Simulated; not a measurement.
```json
{"subject": "Zr5Zn3 (Zn on 38 % of the Zr sites, one arrangement): core-level shifts", "lattice_ang": [[-4.8253, 2.7634, 4.798], [-4.7394, 2.5195, -4.5856], [-3.142, -5.0064, 4.5867]], "atoms": [["Zr", 0.8174, 0.6633, 0.7643], ["Zr", 0.4306, 0.0661, 0.741], ["Zr", 0.2367, 0.7609, 0.5157], ["Zn", 0.7427, 0.2595, 0.5041], ["Zn", 0.6266, 0.891, 0.2578], ["Zr", 0.1057, 0.3763, 0.2634], ["Zr", 0.478, 0.4785, 0.9953], ["Zr", 0.9838, 0.9869, 0.031], ["Zr", 0.3298, 0.3379, 0.5157], ["Zn", 0.8962, 0.8349, 0.4101], ["Zr", 0.7057, 0.5072, 0.2734], ["Zr", 0.2727, 0.9491, 0.2096], ["Zn", 0.0817, 0.5558, 0.9728], ["Zn", 0.5913, 0.1254, 0.0482], ["Zr", 0.9388, 0.1987, 0.7486], ["Zn", 0.429, 0.6751, 0.7489]], "method": "DFT, PBEsol, plane-wave PAW, default files, scalar-relativistic", "program": "unnamed code", "settings_of_one_run": "cutoff 420 eV, 6×6×6 k-mesh, Fermi-Dirac occupations, smearing width 0.08 eV, photon energies (21.2, 60, 900, 1486.7, 5950) eV, gaussian fwhm 0.15 eV, lorentzian fwhm at zero 0.2 eV, lorentzian slope 0.03 eV per eV, sample temperature 300 K, light unpolarised, analyser angle 54.7 deg from the beam (unpolarised) or the polarisation (linear), emission gaussian fwhm 0.2 eV, DOS method Gaussian, spectral half width 0.1 eV, supercell matrix ([-1, 1, 1], [-1, 1, -1], [-2, -2, 1]), paw, PAW set soft 2", "cost": "3 runs, 55 min in all on 4 threads of Intel Xeon at 2.50GHz (Skylake/Cascade Lake), shared host (the runs of this entry)", "notes": "At 1486.7 eV the valence spectrum has its highest listed peak within 13 eV at 7.0 eV (Zn 3d), and the deeper Zr 4p line at 26.6 eV is higher still (without the spin–orbit splitting that a measurement shows).", "results": {"spread_of_the_zr_level_over_the_listed_sites": "0.56 eV", "spread_of_the_zn_level_over_the_listed_sites": "0.25 eV", "strongest_listed_peak_within_13_ev_of_the_zero_at_1486p7_ev": "7.0 eV binding, mostly Zn 3d", "strongest_listed_peak_within_13_ev_of_the_zero_at_21p2_ev": "1.0 eV binding, mostly Zr 4d", "zr_4d_centre_of_the_filled_part": "-2.02 eV (3.4 states an atom)", "zn_3d_centre_of_the_filled_part": "-6.98 eV (9.9 states an atom)"}}
```

[Logs are printed without paths, hosts, clocks, repeated set-up lines and the standing remarks that a program may print on its own settings, such as how far it seeks lower states.]

[Hosts, paths, dates, database ids (printed as entryN), source tags and the programs' standing remarks are cut or masked in the printed files.]

[Maps of the electrostatic potential energy from the program leave out the sawtooth potential of an applied field or a dipole correction, so their vacuum need not be flat; work functions include it.]
